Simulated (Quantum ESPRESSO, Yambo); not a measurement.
Related calculations, starting from AlN (honeycomb monolayer).

The cell holds 2 atoms: 1 Al and 1 N. Cell: a = 3.127 Å, b = 3.127 Å, c = 14.000 Å, α = 90.0°, β = 90.0°, γ = 120.0°. Vacuum lies along c.

```xyz
2
Lattice="3.1274 0.0000 0.0000 -1.5637 2.7084 0.0000 0.0000 0.0000 14.0000" Properties=species:S:1:pos:R:3
Al    0.0000    1.8056    7.0000
N     1.5637    0.9028    7.0000
```

The structure was relaxed with PBE. The runs that relaxed it are not among those shown.

Gaps on the mesh. One mesh (9×9×1), Godby-Needs plasmon pole, 59 bands in every cell; biaxial strain per length. Fractional positions are the same in all cells. Bindings count from the shifted direct gap of the exciton run. Program: Yambo 5.3.0.

```tsv
run	strain (%)	PBE gap (eV)	G0W0 gap (eV)
-2 %	-2	3.073	5.255
+0 %	0	2.906	5.040
+1 %	1	2.812	4.920
+4 %	4	2.487	4.508
```

Q: Fit the last column against the strain by a parabola and predict the withheld run, -1 % (strain = -1). How good is the prediction?

A parabola y = a + b x + c x² by least squares on 4 rows; the slopes between neighbouring rows, -0.1075, -0.1201 and -0.1374 eV per %, show how far the series bends.

G0W0: 5.040 −0.1160 x −0.0043 x² eV, with an r.m.s. residual of 0.000 eV. It predicts 5.152 eV; the run gave 5.151 eV, a miss of −0.001 eV, 0 % of the range of the series. The prediction is good.

At zero strain the slopes are −91 (PBE) and −116 (G0W0) meV per %.

Limits: not at the basis limit.

Wall times in the study that this comes from, which may hold more runs than are used here (PBE, AlN, 2 atoms, cutoff 72 Ry), on shared hosts:

| program | run | k-mesh | bands | screening cutoff | frequencies | hardware | runs | wall time |
| --- | --- | --- | --- | --- | --- | --- | --- | --- |
| Quantum ESPRESSO's pw.x | SCF | 12×12×1 | – | – | – | 8 MPI ranks of Intel Xeon 6975P-C (Granite Rapids) | 5 | 5.9 s to 4.8 min each |
| Quantum ESPRESSO's pw.x | states at fixed density | 9×9×1 | 59 | – | – | 8 MPI ranks of Intel Xeon 6975P-C (Granite Rapids) | 5 | 4.3 s to 2.3 min each |

Each time is that of one step. Some steps read the files of earlier runs, which need not all be listed here.

[Paths, hosts, dates, memory and timing lines, banners, echoed tables and standing remarks are left out of the program output.]

[Logs are printed without paths, hosts, clocks, repeated set-up lines and the standing remarks that a program may print on its own settings, such as how far it seeks lower states.]

[Runs of the session that timed out or met a known fault of the program may be left out.]

[Hosts, paths, dates, database ids (printed as entryN), source tags and the programs' standing remarks are cut or masked in the printed files.]

[This study's Quantum ESPRESSO runs used version 7.5.]
